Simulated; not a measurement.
# Simulated STM of Cu(531), part 2 of 2

What would an STM show on Cu(531) at several biases?

Plane-wave DFT, PBE-D3(BJ), built-in PAW (the session's first sound run).

So far, work function, upper face (eV): step 2 (relaxing the slab) 4.19.

### 3. Band densities for the images (continued)

Band density in the cb plane at fractional x = 0.056, with atoms of Cu within 0.2 Å of it.

Ten steps, logarithmic in the rise over the least value, from '0' (0.00 Å⁻³) to '9' (0.47 Å⁻³), each cell a mean:
```
00000000000112333322222222222232211000000000
00000000000122222222222222222232211000000000
00000000000122222222222222223332211000000000
00000000000122222222222222223433211000000000
00000000000122222222222222236753211000000000
00000000000112222222223322138974321000000000
00000000000112233222247642137864311000000000
00000000000112334322369952224433211000000000
00000000000123467522358842223332211000000000
00000000000123489721234432222222211000000000
00000000000123468621222222222222211000000000
00000000000122344322222222222233211000000000
```
Columns run along c (16.0 Å, from fractional 0.15 to 0.84 of the cell), rows up along b (4.4 Å). Atoms in or near the plane, at fractional coordinates: Cu at (0.39, 0.17), Cu at (0.50, 0.34), Cu at (0.60, 0.52).

Band density in the cb plane at fractional x = 0.056, with atoms of Cu within 0.2 Å of it.

Ten steps, logarithmic in the rise over the least value, from '0' (0.00 × 1e0 Å⁻³) to '9' (8.29 × 1e0 Å⁻³), each cell a mean:
```
00000000000000011000000000000000000000000000
00000000000000000000000000000000000000000000
00000000000000000000000000000000000000000000
00000000000000000110000000012321000000000000
00000000000000000000000000036752100000000000
00000000000000000000012210148973100000000000
00000000000000000000146630037862100000000000
00000000000000123200259851013421000000000000
00000000000001367520157741001110000000000000
00000000000001489730023310000000000000000000
00000000000001368620000000000000000000000000
00000000000000134210000000010000000000000000
```
Columns run along c (16.0 Å, from fractional 0.15 to 0.84 of the cell), rows up along b (4.4 Å). Atoms in or near the plane, at fractional coordinates: Cu at (0.39, 0.17), Cu at (0.50, 0.34), Cu at (0.60, 0.52).

By hand: a state at energy E under a flat barrier decays with κ = 0.512 √(barrier in eV) Å⁻¹. For the window at +0.3 V the mean barrier is 4.18 − (+0.15) = 4.03 eV, so κ = 1.03 Å⁻¹ for states at the zone centre; the fit gives 1.02 Å⁻¹. The two agree.

Over the biases and setpoints the corrugation runs from 0.27 to 0.47 Å.

### 4. Varying the input

A run with a changed input: it repeats the earlier run that gave the images with kpoints.mp_grid.grid from [14, 14, 1] to [4, 4, 1]; its output block differs too.

input.yaml reads:

```yaml
crystal:
  lattice:
    - [4.42132899, 0.0, 0.0]
    - [-0.73688816, 4.35948917, 0.0]
    - [0.0, 0.0, 23.1020137191]
  atoms:
    - { symbol: Cu, position: [0.77142857, 0.62857143, 0.3679332938] }
    - { symbol: Cu, position: [0.02857143, 0.17142857, 0.394346635] }
    - { symbol: Cu, position: [0.28571429, 0.71428571, 0.4207599763] }
    - { symbol: Cu, position: [0.540218348, 0.2541797715, 0.4427320327] }
    - { symbol: Cu, position: [0.7980043556, 0.798749964, 0.4702521161] }
    - { symbol: Cu, position: [0.0560323535, 0.3393779987, 0.4972435103] }
    - { symbol: Cu, position: [0.3163069256, 0.8847879272, 0.5226222077] }
    - { symbol: Cu, position: [0.5763491783, 0.4343050694, 0.5499973998] }
    - { symbol: Cu, position: [0.825581601, 0.9703653663, 0.576071802] }
    - { symbol: Cu, position: [0.0844759737, 0.5152029257, 0.5994703644] }
    - { symbol: Cu, position: [0.3376237446, 0.0585144033, 0.6213701862] }
kpoints:
  mp_grid: { grid: [4, 4, 1] }
hamiltonian:
  xc: pbe
  dispersion: d3bj
scf:
  occupations: { method: fermi_dirac, width: 0.05 }
  convergence: { dr2_threshold: 1.0e-09 }
  n_extra_bands: 23
efield:
  axis: 3
  dipole_correction: true
  ramp_position: 0.97
  ramp_width: 0.06
output:
  band_densities: [{ e_range: [-1.0, 0] }, { e_range: [0, 1.0] }]
  write_potential: true
  write_density: true
  volumetric_format: npy
```

Launch:

```console
dft run input.yaml --threads 4 --pin off --max-ram 6144MiB --backend cpu --events-out ev --progress --plain --runs-dir out
```

Elapsed: 25 s, on 4 threads of Arm Neoverse V2, shared host; peak memory 1.5 GiB; 97 s of CPU time.

```csv
quantity,this run,earlier run,difference
"work function, upper face (eV)",4.257,4.179,0.078
"work function, lower face (eV)",4.199,4.114,0.085
dipole along the normal (e·Å),-0.006176,-0.006916,7.4e-4
decay constant at -1 V (Å⁻¹),1.259,1.228,0.031
"corrugation at -1 V, setpoint from 3.5 Å (Å)",0.3418,0.2736,0.068
decay constant at +1 V (Å⁻¹),1.016,1.017,-8.8e-4
"corrugation at +1 V, setpoint from 3.5 Å (Å)",0.3335,0.4199,-0.086
```

What moves beyond 0.01 in its unit (for the dipole 0.5 % and 5e-5 e·Å, for corrugations under 0.1 Å a tenth of their size): dipole along the normal (+0.00074 e·Å), corrugation at +1 V, setpoint from 3.5 Å (-0.0863 Å), work function, lower face (+0.0848 eV), work function, upper face (+0.0779 eV) and corrugation at -1 V, setpoint from 3.5 Å (+0.0682 Å), among others.

The change shows in the results, which are not taken further.

### 5. Varying the input

An input spoilt on purpose, to show how the run answers: it repeats the earlier run that gave the images with efield.axis from 3 to 2, and scf.max_iter set to 60; its output block differs too.

input.yaml: that of step 4 with these lines changed.

```diff
@@ -18,3 +18,3 @@
 kpoints:
-  mp_grid: { grid: [4, 4, 1] }
+  mp_grid: { grid: [14, 14, 1] }
 hamiltonian:
@@ -26,4 +26,5 @@
   n_extra_bands: 23
+  max_iter: 60
 efield:
-  axis: 3
+  axis: 2
   dipole_correction: true
```

Wall time 0.54 s (4 threads); peak memory 2 GiB.

The input was rejected at the start.

The program's message: “Error: efield: ion 8 (Cu) at fractional coordinate 0.9704 along the field axis lies inside the sawtooth ramp with 2 of the planes that the density is read on at each end, [0.9033, 0.0967] — the ramp m …”

The fault put into the input: the field along an axis without vacuum.

### 6. What came out

```
work function                                                         : 4.18 eV
filled states, sample bias -0.3 V, setpoint the mean density at 3.5 Å : corrugation 0.30 Å, highest over Cu
filled states, sample bias -1 V, setpoint the mean density at 3.5 Å   : corrugation 0.27 Å, highest over Cu
filled states, sample bias -2 V, setpoint the mean density at 3.5 Å   : corrugation 0.35 Å, highest over Cu
empty states, sample bias +0.3 V, setpoint the mean density at 3.5 Å  : corrugation 0.31 Å, highest over Cu
empty states, sample bias +1 V, setpoint the mean density at 3.5 Å    : corrugation 0.42 Å, highest over Cu
empty states, sample bias +2 V, setpoint the mean density at 3.5 Å    : corrugation 0.47 Å, highest over Cu
```

**Reading.** The bright spots lie over Cu in the filled states and over Cu in the empty states, with corrugations from 0.27 to 0.47 Å. Between 3 and 5 Å the density falls as exp(−2κz) with κ from 1.02 to 1.25 Å⁻¹, so the current drops by a factor of 7.6 to 12 per ångström. On this stepped face the corrugation is mostly the profile of the step. The Tersoff-Hamann model takes an s-wave tip and leaves out forces between tip and sample. The in-plane cell was held at the value typed in, not relaxed.

[Logs are printed without paths, hosts, clocks, repeated set-up lines and the standing remarks that a program may print on its own settings, such as how far it seeks lower states.]

[Hosts, paths, dates, database ids (printed as entryN), source tags and the programs' standing remarks are cut or masked in the printed files.]
